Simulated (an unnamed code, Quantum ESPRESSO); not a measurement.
# Screening and band shifts of 2H-CrTe2, 1 layer, part 3 of 6

Wanted: polarisability and gap of 2H-CrTe2, 1 layer against a perpendicular field.

Quantum ESPRESSO 7.5; plane-wave DFT, LDA, GBRV ultrasoft pseudopotentials; geometry and cross-check by the unnamed code with PAW datasets.

So far. Step 3 (Ground state: no field): The run needed 13 iterations to bring the estimated error under 1e-09 Ry; the largest force on any atom, held or free, is 0.50 eV/Å. Step 4 (Electrostatic potential): The vacuum is flat to 0.1 meV/Å, so its level is well defined. Inside the slab the curve depends on the local part of the pseudopotentials; only the vacuum level has a meaning of its own.

## Step 5: Bands along a path: no field

A bands run reads the converged density and follows the path given under K_POINTS.

Contents of f0.bands.in:

```
&control
  prefix = 'f0.bands'
  outdir = './out'
  pseudo_dir = './pseudo'
  calculation = 'bands'
  tefield = .true.
  dipfield = .true.
/
&system
  ibrav = 0
  nat = 3
  ntyp = 2
  ecutwfc = 40
  ecutrho = 200
  occupations = 'smearing'
  smearing = 'fd'
  degauss = 0.004
  edir = 3
  emaxpos = 0.97
  eopreg = 0.04
  eamp = 0.0
  nbnd = 19
/
&electrons
  conv_thr = 1e-07
  mixing_beta = 0.4
  electron_maxstep = 120
  mixing_mode = 'local-TF'
/
ATOMIC_SPECIES
  Te  127.6000  te_lda_v1.uspp.F.UPF
  Cr  51.9961  cr_lda_v1.5.uspp.F.UPF
CELL_PARAMETERS angstrom
  3.48203831534851 -0.00000000000000 -0.00000000000000
  -1.74101915767426 3.01553363804258 -0.00000000000000
  -0.00000000000000 -0.00000000000000 20.15537699810000
ATOMIC_POSITIONS crystal
  Te  0.333333333333 0.666666666667 0.415283855339
  Cr  0.000000000000 -0.000000000000 0.500000010560
  Te  0.333333333333 0.666666666667 0.584716134101
K_POINTS crystal_b
4
  0.0000000000 0.0000000000 0.0000000000 14
  0.5000000000 0.0000000000 0.0000000000 14
  0.3333333333 0.3333333333 0.0000000000 14
  0.0000000000 0.0000000000 0.0000000000 1
```

The run is started by

```sh
$ cp -r out/f0.save out/f0.bands.save
$ cp out/f0.xml out/f0.bands.xml
$ OMP_NUM_THREADS=1 mpirun -n 4 pw.x -nk 4 -in f0.bands.in > f0.bands.out
```

What it wrote:

```text
[banner, memory and clock lines left out]
Program PWSCF v.7.5 starts

          URL

     Presently no symmetry can be used with electric field

     Atomic positions and unit cell read from directory:
     ./out/f0.bands.save/

     G-vector sticks info

     bravais-lattice index     =            0
     lattice parameter (alat)  =       6.5801  a.u.
     unit-cell volume          =    1428.1876 (a.u.)^3
     number of atoms/cell      =            3
     number of atomic types    =            2
     number of electrons       =        26.00
     number of Kohn-Sham states=           19
     kinetic-energy cutoff     =      40.0000  Ry
     charge density cutoff     =     200.0000  Ry
     Exchange-correlation=  SLA  PZ   NOGX NOGC
                           (   1   1   0   0   0   0   0)

     celldm(1)=   6.580099  celldm(2)=   0.000000  celldm(3)=   0.000000
     celldm(4)=   0.000000  celldm(5)=   0.000000  celldm(6)=   0.000000

     crystal axes: (cart. coord. in units of alat)
               a(1) = (   1.000000  -0.000000  -0.000000 )
               a(2) = (  -0.500000   0.866025  -0.000000 )
               a(3) = (  -0.000000  -0.000000   5.788385 )

     reciprocal axes: (cart. coord. in units 2 pi/alat)
               b(1) = (  1.000000  0.577350  0.000000 )
               b(2) = (  0.000000  1.154701  0.000000 )
               b(3) = (  0.000000  0.000000  0.172760 )

     PseudoPot. # 1 for Te read from file:
     ./pseudo/te_lda_v1.uspp.F.UPF
     Pseudo is Ultrasoft + core correction, Zval =  6.0
     Generated by new atomic code, or converted to UPF format
     Using radial grid of  891 points,  5 beta functions with:
                l(1) =   0
                l(2) =   0
                l(3) =   1
                l(4) =   1
                l(5) =   2
     Q(r) pseudized with  6 coefficients,  rinner =    1.800   1.800   1.800
                                                       1.800   1.800

     PseudoPot. # 2 for Cr read from file:
     ./pseudo/cr_lda_v1.5.uspp.F.UPF
     Pseudo is Ultrasoft + core correction, Zval = 14.0
     Generated by new atomic code, or converted to UPF format
     Using radial grid of  857 points,  6 beta functions with:
                l(1) =   0
                l(2) =   0
                l(3) =   1
                l(4) =   1
                l(5) =   2
                l(6) =   2
     Q(r) pseudized with  8 coefficients,  rinner =    0.950   0.950   0.950
                                                       0.950   0.950

     atomic species   valence    mass     pseudopotential
     Te                6.00   127.60000     Te( 1.00)
     Cr               14.00    51.99610     Cr( 1.00)

     No symmetry found

   Cartesian axes

     site n.     atom                  positions (alat units)
         1        Te     tau(   1) = (  -0.0000000   0.5773503   2.4038227  )
         2        Cr     tau(   2) = (   0.0000000  -0.0000000   2.8941924  )
         3        Te     tau(   3) = (  -0.0000000   0.5773503   3.3845619  )

     number of k points=    43  Fermi-Dirac smearing, width (Ry)=  0.0040
                       cart. coord. in units 2pi/alat
        k(    1) = (   0.0000000   0.0000000   0.0000000), wk =   0.0465116
        k(    2) = (   0.0357143   0.0206197   0.0000000), wk =   0.0465116
        k(    3) = (   0.0714286   0.0412393   0.0000000), wk =   0.0465116
        k(    4) = (   0.1071429   0.0618590   0.0000000), wk =   0.0465116
        k(    5) = (   0.1428571   0.0824786   0.0000000), wk =   0.0465116
        k(    6) = (   0.1785714   0.1030983   0.0000000), wk =   0.0465116
        k(    7) = (   0.2142857   0.1237179   0.0000000), wk =   0.0465116
        k(    8) = (   0.2500000   0.1443376   0.0000000), wk =   0.0465116
        k(    9) = (   0.2857143   0.1649572   0.0000000), wk =   0.0465116
        k(   10) = (   0.3214286   0.1855769   0.0000000), wk =   0.0465116
        k(   11) = (   0.3571429   0.2061965   0.0000000), wk =   0.0465116
        k(   12) = (   0.3928571   0.2268162   0.0000000), wk =   0.0465116
        k(   13) = (   0.4285714   0.2474358   0.0000000), wk =   0.0465116
        k(   14) = (   0.4642857   0.2680555   0.0000000), wk =   0.0465116
        k(   15) = (   0.5000000   0.2886751   0.0000000), wk =   0.0465116
        k(   16) = (   0.4880952   0.3092948   0.0000000), wk =   0.0465116
        k(   17) = (   0.4761905   0.3299144   0.0000000), wk =   0.0465116
        k(   18) = (   0.4642857   0.3505341   0.0000000), wk =   0.0465116
        k(   19) = (   0.4523810   0.3711537   0.0000000), wk =   0.0465116
        k(   20) = (   0.4404762   0.3917734   0.0000000), wk =   0.0465116
        k(   21) = (   0.4285714   0.4123930   0.0000000), wk =   0.0465116
        k(   22) = (   0.4166667   0.4330127   0.0000000), wk =   0.0465116
        k(   23) = (   0.4047619   0.4536324   0.0000000), wk =   0.0465116
        k(   24) = (   0.3928571   0.4742520   0.0000000), wk =   0.0465116
        k(   25) = (   0.3809524   0.4948717   0.0000000), wk =   0.0465116
        k(   26) = (   0.3690476   0.5154913   0.0000000), wk =   0.0465116
        k(   27) = (   0.3571429   0.5361110   0.0000000), wk =   0.0465116
        k(   28) = (   0.3452381   0.5567306   0.0000000), wk =   0.0465116
        k(   29) = (   0.3333333   0.5773503   0.0000000), wk =   0.0465116
        k(   30) = (   0.3095238   0.5361110   0.0000000), wk =   0.0465116
        k(   31) = (   0.2857143   0.4948717   0.0000000), wk =   0.0465116
        k(   32) = (   0.2619048   0.4536324   0.0000000), wk =   0.0465116
        k(   33) = (   0.2380952   0.4123930   0.0000000), wk =   0.0465116
        k(   34) = (   0.2142857   0.3711537   0.0000000), wk =   0.0465116
        k(   35) = (   0.1904762   0.3299144   0.0000000), wk =   0.0465116
        k(   36) = (   0.1666667   0.2886751   0.0000000), wk =   0.0465116
        k(   37) = (   0.1428571   0.2474358   0.0000000), wk =   0.0465116
        k(   38) = (   0.1190476   0.2061965   0.0000000), wk =   0.0465116
        k(   39) = (   0.0952381   0.1649572   0.0000000), wk =   0.0465116
        k(   40) = (   0.0714286   0.1237179   0.0000000), wk =   0.0465116
        k(   41) = (   0.0476190   0.0824786   0.0000000), wk =   0.0465116
        k(   42) = (   0.0238095   0.0412393   0.0000000), wk =   0.0465116
        k(   43) = (   0.0000000   0.0000000   0.0000000), wk =   0.0465116

     Dense  grid:    68205 G-vectors     FFT dimensions: (  30,  30, 180)

     Smooth grid:    48771 G-vectors     FFT dimensions: (  27,  27, 160)

     The potential is recalculated from file :
     ./out/f0.bands.save/charge-density

     negative rho (up, down):  1.940E-03 0.000E+00

[...]
k = 0.3571 0.2062 0.0000 (  6078 PWs)   bands (ev):

   -71.1409 -42.8745 -42.8677 -42.8486 -11.9268 -11.1258  -5.0916  -4.2040
    -3.9537  -2.0377  -1.6934  -1.1163  -1.0721   0.4555   0.6773   1.6003
     2.4704   4.0835   5.4715

          k = 0.3929 0.2268 0.0000 (  6098 PWs)   bands (ev):

   -71.1407 -42.8740 -42.8702 -42.8492 -11.7086 -10.9441  -5.4870  -4.5734
    -3.7934  -2.1172  -1.6964  -1.1265  -0.9974   0.4519   0.5317   1.8023
     2.4551   3.6070   5.6012

          k = 0.4286 0.2474 0.0000 (  6088 PWs)   bands (ev):

   -71.1406 -42.8737 -42.8720 -42.8497 -11.5271 -10.7947  -5.8038  -4.8638
    -3.6663  -2.1757  -1.6949  -1.1112  -0.9369   0.4221   0.4542   1.9852
     2.4435   3.2232   5.4558

          k = 0.4643 0.2681 0.0000 (  6078 PWs)   bands (ev):

   -71.1405 -42.8734 -42.8732 -42.8499 -11.4050 -10.6953  -6.0098  -5.0503
    -3.5864  -2.2115  -1.6926  -1.0875  -0.8969   0.3532   0.4574   2.1164
     2.4364   2.9721   5.3331

          k = 0.5000 0.2887 0.0000 (  6078 PWs)   bands (ev):

   -71.1405 -42.8735 -42.8734 -42.8500 -11.3616 -10.6602  -6.0814  -5.1148
    -3.5592  -2.2235  -1.6916  -1.0764  -0.8828   0.3297   0.4587   2.1647
     2.4340   2.8844   5.2879

          k = 0.4881 0.3093 0.0000 (  6072 PWs)   bands (ev):

   -71.1405 -42.8735 -42.8734 -42.8501 -11.3584 -10.6573  -6.0745  -5.1101
    -3.5573  -2.2384  -1.6903  -1.1639  -0.8350   0.3286   0.4623   2.1687
     2.3811   2.8960   5.3551

          k = 0.4762 0.3299 0.0000 (  6070 PWs)   bands (ev):

   -71.1405 -42.8733 -42.8733 -42.8505 -11.3486 -10.6484  -6.0537  -5.0960
    -3.5514  -2.2826  -1.6867  -1.3451  -0.7690   0.3253   0.4737   2.1775
     2.2429   2.9287   5.5182

          k = 0.4643 0.3505 0.0000 (  6076 PWs)   bands (ev):

   -71.1404 -42.8733 -42.8731 -42.8510 -11.3327 -10.6340  -6.0190  -5.0727
    -3.5421  -2.3546  -1.6820  -1.5758  -0.7173   0.3193   0.4940   2.0420
     2.2051   2.9770   5.6774

          k = 0.4524 0.3712 0.0000 (  6088 PWs)   bands (ev):

   -71.1404 -42.8732 -42.8727 -42.8517 -11.3110 -10.6143  -5.9707  -5.0405
    -3.5302  -2.4522  -1.8424  -1.6772  -0.6780   0.3099   0.5246   1.8312
     2.2313   3.0357   5.7839

          k = 0.4405 0.3918 0.0000 (  6078 PWs)   bands (ev):

   -71.1404 -42.8732 -42.8723 -42.8526 -11.2841 -10.5899  -5.9088  -4.9998
    -3.5170  -2.5727  -2.1329  -1.6732  -0.6465   0.2962   0.5655   1.6234
     2.2642   3.1013   5.8683

          k = 0.4286 0.4124 0.0000 (  6084 PWs)   bands (ev):

   -71.1404 -42.8731 -42.8717 -42.8536 -11.2529 -10.5617  -5.8336  -4.9512
    -3.5051  -2.7128  -2.4353  -1.6705  -0.6188   0.2779   0.6157   1.4328
     2.3018   3.1722   5.9521

          k = 0.4167 0.4330 0.0000 (  6098 PWs)   bands (ev):

   -71.1403 -42.8730 -42.8711 -42.8547 -11.2184 -10.5307  -5.7452  -4.8955
    -3.5005  -2.8678  -2.7350  -1.6693  -0.5921   0.2553   0.6732   1.2665
     2.3425   3.2482   6.0424

          k = 0.4048 0.4536 0.0000 (  6086 PWs)   bands (ev):

   -71.1403 -42.8729 -42.8704 -42.8560 -11.1818 -10.4979  -5.6442  -4.8341
    -3.5208  -3.0319  -3.0075  -1.6697  -0.5649   0.2290   0.7354   1.1273
     2.3846   3.3298   5.8100

          k = 0.3929 0.4743 0.0000 (  6086 PWs)   bands (ev):

   -71.1403 -42.8728 -42.8696 -42.8573 -11.1449 -10.4649  -5.5310  -4.7689
    -3.6166  -3.1983  -3.1962  -1.6715  -0.5365   0.1998   0.7993   1.0157
     2.4261   3.4175   5.4461

          k = 0.3810 0.4949 0.0000 (  6078 PWs)   bands (ev):

   -71.1402 -42.8728 -42.8688 -42.8586 -11.1094 -10.4334  -5.4066  -4.7027
    -3.8177  -3.3586  -3.2663  -1.6745  -0.5072   0.1690   0.8615   0.9302
     2.4650   3.5111   5.1114

          k = 0.3690 0.5155 0.0000 (  6086 PWs)   bands (ev):

   -71.1402 -42.8727 -42.8680 -42.8598 -11.0774 -10.4051  -5.2727  -4.6402
    -4.0573  -3.5027  -3.2790  -1.6780  -0.4784   0.1387   0.8687   0.9180
     2.4992   3.6095   4.8138

          k = 0.3571 0.5361 0.0000 (  6090 PWs)   bands (ev):

   -71.1402 -42.8726 -42.8672 -42.8609 -11.0514 -10.3823  -5.1336  -4.5879
    -4.2869  -3.6187  -3.2759  -1.6816  -0.4528   0.1118   0.8283   0.9643
     2.5265   3.7074   4.5649

          k = 0.3452 0.5567 0.0000 (  6092 PWs)   bands (ev):

   -71.1402 -42.8726 -42.8665 -42.8618 -11.0338 -10.3670  -5.0029  -4.5539
    -4.4767  -3.6940  -3.2704  -1.6843  -0.4343   0.0925   0.8062   0.9953
     2.5444   3.7898   4.3871

          k = 0.3333 0.5774 0.0000 (  6096 PWs)   bands (ev):

   -71.1402 -42.8726 -42.8663 -42.8621 -11.0274 -10.3614  -4.9363  -4.5642
    -4.5431  -3.7194  -3.2678  -1.6854  -0.4273   0.0853   0.7994   1.0065
     2.5509   3.8234   4.3203

          k = 0.3095 0.5361 0.0000 (  6093 PWs)   bands (ev):

   -71.1402 -42.8726 -42.8670 -42.8611 -11.0576 -10.3872  -5.0902  -4.5627
    -4.3207  -3.6361  -3.2830  -1.6793  -0.4565   0.1159   0.8213   0.9585
     2.5223   3.7736   4.5096

          k = 0.2857 0.4949 0.0000 (  6087 PWs)   bands (ev):

   -71.1403 -42.8728 -42.8679 -42.8590 -11.1559 -10.4705  -5.2098  -4.5498
    -3.9259  -3.4509  -3.3377  -1.6567  -0.5271   0.1926   0.8269   0.8738
     2.4360   3.8213   4.8758

          k = 0.2619 0.4536 0.0000 (  6085 PWs)   bands (ev):

   -71.1404 -42.8731 -42.8681 -42.8568 -11.3242 -10.6123  -5.1868  -4.4403
    -3.5231  -3.4118  -3.2302  -1.6127  -0.6050   0.2853   0.6580   0.9378
     2.3078   4.0256   5.3178

          k = 0.2381 0.4124 0.0000 (  6119 PWs)   bands (ev):

   -71.1406 -42.8736 -42.8675 -42.8546 -11.5505 -10.8030  -5.0262  -4.2205
    -3.6143  -3.0268  -3.0061  -1.5454  -0.6693   0.3743   0.5086   0.9915
     2.1766   4.3551   5.7696

          k = 0.2143 0.3712 0.0000 (  6123 PWs)   bands (ev):

   -71.1408 -42.8742 -42.8659 -42.8525 -11.8147 -11.0263  -4.7584  -3.9021
    -3.8050  -2.7945  -2.5824  -1.4583  -0.7190   0.4092   0.4735   1.0108
     2.0937   4.7659   5.7885

          k = 0.1905 0.3299 0.0000 (  6107 PWs)   bands (ev):

   -71.1411 -42.8749 -42.8635 -42.8505 -12.0953 -11.2647  -4.4679  -3.9588
    -3.5110  -2.5991  -2.1724  -1.3611  -0.7650   0.4233   0.5677   0.9874
     2.0954   5.0899   5.6131

          k = 0.1667 0.2887 0.0000 (  6091 PWs)   bands (ev):

   -71.1413 -42.8757 -42.8605 -42.8487 -12.3738 -11.5024  -4.4608  -3.7796
    -3.0891  -2.4084  -1.8381  -1.2680  -0.8071   0.5214   0.7253   0.9522
     2.1737   4.9133   5.5199

          k = 0.1429 0.2474 0.0000 (  6095 PWs)   bands (ev):

   -71.1416 -42.8765 -42.8571 -42.8471 -12.6358 -11.7270  -4.6635  -3.3551
    -2.7105  -2.1830  -1.6222  -1.1920  -0.8212   0.6724   0.9615   0.9930
     2.2919   4.6230   5.2015

          k = 0.1190 0.2062 0.0000 (  6099 PWs)   bands (ev):

   -71.1420 -42.8773 -42.8535 -42.8457 -12.8706 -11.9289  -4.8807  -2.9018
    -2.4611  -1.8812  -1.5394  -1.1398  -0.7908   0.8886   1.0695   1.3509
     2.4128   4.3598   4.9162

          k = 0.0952 0.1650 0.0000 (  6131 PWs)   bands (ev):

   -71.1422 -42.8780 -42.8500 -42.8446 -13.0709 -12.1015  -5.0757  -2.4820
    -2.3217  -1.5698  -1.5460  -1.1096  -0.7428   1.1986   1.3125   1.7400
     2.5111   4.1382   4.6749

          k = 0.0714 0.1237 0.0000 (  6155 PWs)   bands (ev):

   -71.1425 -42.8787 -42.8470 -42.8437 -13.2313 -12.2399  -5.2358  -2.2382
    -2.1326  -1.5864  -1.3309  -1.0938  -0.7075   1.6028   1.6841   2.1019
     2.5763   3.9605   4.4830

          k = 0.0476 0.0825 0.0000 (  6153 PWs)   bands (ev):

   -71.1426 -42.8791 -42.8446 -42.8430 -13.3481 -12.3408  -5.3542  -2.1879
    -1.8756  -1.6286  -1.1805  -1.0850  -0.6898   2.0577   2.1158   2.3892
     2.6112   3.8247   4.3432

          k = 0.0238 0.0412 0.0000 (  6167 PWs)   bands (ev):

   -71.1428 -42.8794 -42.8431 -42.8427 -13.4191 -12.4021  -5.4267  -2.1612
    -1.7203  -1.6581  -1.1019  -1.0798  -0.6834   2.4592   2.4814   2.5709
     2.6258   3.7289   4.2572

          k = 0.0000 0.0000 0.0000 (  6161 PWs)   bands (ev):

   -71.1428 -42.8795 -42.8425 -42.8425 -13.4429 -12.4227  -5.4511  -2.1529
    -1.6685  -1.6685  -1.0779  -1.0779  -0.6820   2.6294   2.6294   2.6327
     2.6327   3.6886   4.2278

     XML data file, pseudopotentials, collected wavefunctions

[key lines of the parts left out:]
Dipole field         -0.0000 Ry au,
```

Numbers from this step:

| Quantity | Value |
| --- | --- |
| valence top, on the run's zero | -0.4273 eV |
| conduction bottom, on the run's zero | 0.08525 eV |

Band numbers count within the set of bands kept for display. Electronic bands along the path, in eV, zero at the highest filled level of the SCF mesh; v1 is the highest filled band, c1 the lowest empty one:

| point | v4 | v3 | v2 | v1 | c1 | c2 | c3 | c4 |
| --- | --- | --- | --- | --- | --- | --- | --- | --- |
| Γ | -1.24 | -0.65 | -0.65 | -0.25 | 3.06 | 3.06 | 3.06 | 3.06 |
| halfway | -1.28 | -1.15 | -0.90 | -0.49 | 1.04 | 1.57 | 1.71 | 2.96 |
| M | -1.80 | -1.26 | -0.65 | -0.46 | 0.76 | 0.89 | 2.59 | 2.86 |
| halfway | -2.44 | -2.31 | -1.24 | -0.16 | 0.68 | 1.10 | 1.69 | 2.77 |
| K | -3.29 | -2.84 | -1.26 | 0.00 | 0.51 | 1.23 | 1.43 | 2.98 |
| halfway | -1.98 | -1.41 | -0.84 | -0.38 | 0.95 | 1.15 | 1.38 | 2.60 |
| Γ | -1.24 | -0.65 | -0.65 | -0.25 | 3.06 | 3.06 | 3.06 | 3.06 |

Along this path the valence top lies at K and the conduction bottom at K.

## Step 6: Self-consistent run: field 0.1 V/Å

eamp is the field in Hartree atomic units (1 a.u. = 51.42 V/Å). With dipfield on, it is the field in the vacuum beside an isolated sheet. The run starts from the density of the one before.

Contents of f1.in:

```
&control
  prefix = 'f1'
  outdir = './out'
  pseudo_dir = './pseudo'
  calculation = 'scf'
  tprnfor = .true.
  tefield = .true.
  dipfield = .true.
/
&system
  ibrav = 0
  nat = 3
  ntyp = 2
  ecutwfc = 40
  ecutrho = 200
  occupations = 'smearing'
  smearing = 'fd'
  degauss = 0.004
  edir = 3
  emaxpos = 0.97
  eopreg = 0.04
  eamp = 0.00194469
/
&electrons
  conv_thr = 1e-09
  mixing_beta = 0.4
  electron_maxstep = 120
  mixing_mode = 'plain'
  startingpot = 'file'
/
ATOMIC_SPECIES
  Te  127.6000  te_lda_v1.uspp.F.UPF
  Cr  51.9961  cr_lda_v1.5.uspp.F.UPF
CELL_PARAMETERS angstrom
  3.48203831534851 -0.00000000000000 -0.00000000000000
  -1.74101915767426 3.01553363804258 -0.00000000000000
  -0.00000000000000 -0.00000000000000 20.15537699810000
ATOMIC_POSITIONS crystal
  Te  0.333333333333 0.666666666667 0.415283855339
  Cr  0.000000000000 -0.000000000000 0.500000010560
  Te  0.333333333333 0.666666666667 0.584716134101
K_POINTS automatic
  12 12 1 0 0 0
```

The run is started by

```sh
$ cp -r out/f0.save out/f1.save
$ OMP_NUM_THREADS=1 mpirun -n 4 pw.x -nk 4 -in f1.in > f1.out
```

What it wrote:

```text
[banner, memory and clock lines left out]
Program PWSCF v.7.5 starts
[...]
number of electrons       =        26.00
     number of Kohn-Sham states=           17
     kinetic-energy cutoff     =      40.0000  Ry
     charge density cutoff     =     200.0000  Ry
[...]
number of k points=    74  Fermi-Dirac smearing, width (Ry)=  0.0040
[...]
Dense  grid:    68205 G-vectors     FFT dimensions: (  30,  30, 180)
[...]
The initial density is read from file :
[...]
negative rho (up, down):  1.940E-03 0.000E+00
[...]
Starting wfcs are   18 randomized atomic wfcs
[...]
negative rho (up, down):  1.945E-03 0.000E+00
[...]
estimated scf accuracy    <       0.01620561 Ry
[...]
negative rho (up, down):  2.055E-03 0.000E+00
[...]
estimated scf accuracy    <       0.27436060 Ry
[...]
negative rho (up, down):  1.989E-03 0.000E+00
[...]
estimated scf accuracy    <       0.00038990 Ry
[...]
negative rho (up, down):  1.957E-03 0.000E+00
[...]
estimated scf accuracy    <       0.00007480 Ry
[...]
negative rho (up, down):  1.945E-03 0.000E+00
[...]
estimated scf accuracy    <       0.00000536 Ry
[...]
negative rho (up, down):  1.941E-03 0.000E+00
[...]
estimated scf accuracy    <       0.00000040 Ry
[...]
negative rho (up, down):  1.940E-03 0.000E+00
[...]
estimated scf accuracy    <       0.00000017 Ry
[...]
negative rho (up, down):  1.939E-03 0.000E+00
[...]
estimated scf accuracy    <       0.00000014 Ry
[...]
negative rho (up, down):  1.939E-03 0.000E+00
[...]
estimated scf accuracy    <          2.8E-09 Ry
[...]
negative rho (up, down):  1.939E-03 0.000E+00
[...]
estimated scf accuracy    <          4.6E-09 Ry
[...]
negative rho (up, down):  1.940E-03 0.000E+00
[...]
Computed dipole along edir(3) :
        Dipole                0.0677 Ry au,          0.1722 Debye
        Dipole field          0.0006 Ry au,
        E field amplitude [Ha a.u.]:  1.9447E-03
        Potential amp.        0.0986 Ry
        Total length         36.5646 bohr
[...]
the Fermi energy is    -0.1558 ev
!    total energy              =    -228.57067062 Ry
     estimated scf accuracy    <          4.2E-10 Ry
     smearing contrib. (-TS)   =      -0.00003471 Ry
     internal energy E=F+TS    =    -228.57063591 Ry
[...]
one-electron contribution =    -981.95515632 Ry
     hartree contribution      =     491.91273160 Ry
     xc contribution           =     -51.03372748 Ry
     ewald contribution        =     312.50573941 Ry
     electric field correction =      -0.00022312 Ry
     convergence has been achieved in  11 iterations
     negative rho (up, down):  1.940E-03 0.000E+00
[...]
Total force =     0.027543     Total SCF correction =     0.000060
[...]
```

This step gave:

| Property | Result |
| --- | --- |
| free energy | -3109.8624 eV |
| energy at zero smearing | -3109.8622 eV |
| Fermi energy | -0.1558 eV |
| dipole along the normal | 0.03585 e·Å |
| valence top, on the run's zero | -0.4141 eV |
| conduction bottom, on the run's zero | 0.09842 eV |

The dipole goes from -0.0000 to 0.0359 e Å, 0.3585 e Å per V/Å.

(Part 3 of 6 ends here.)

[Logs are printed without paths, hosts, clocks, repeated set-up lines and the standing remarks that a program may print on its own settings, such as how far it seeks lower states.]

[Hosts, paths, dates, database ids (printed as entryN), source tags and the programs' standing remarks are cut or masked in the printed files.]

[Maps of the electrostatic potential energy from the unnamed code leave out the sawtooth potential of an applied field or a dipole correction, so their vacuum need not be flat; planar profiles and work functions include it.]
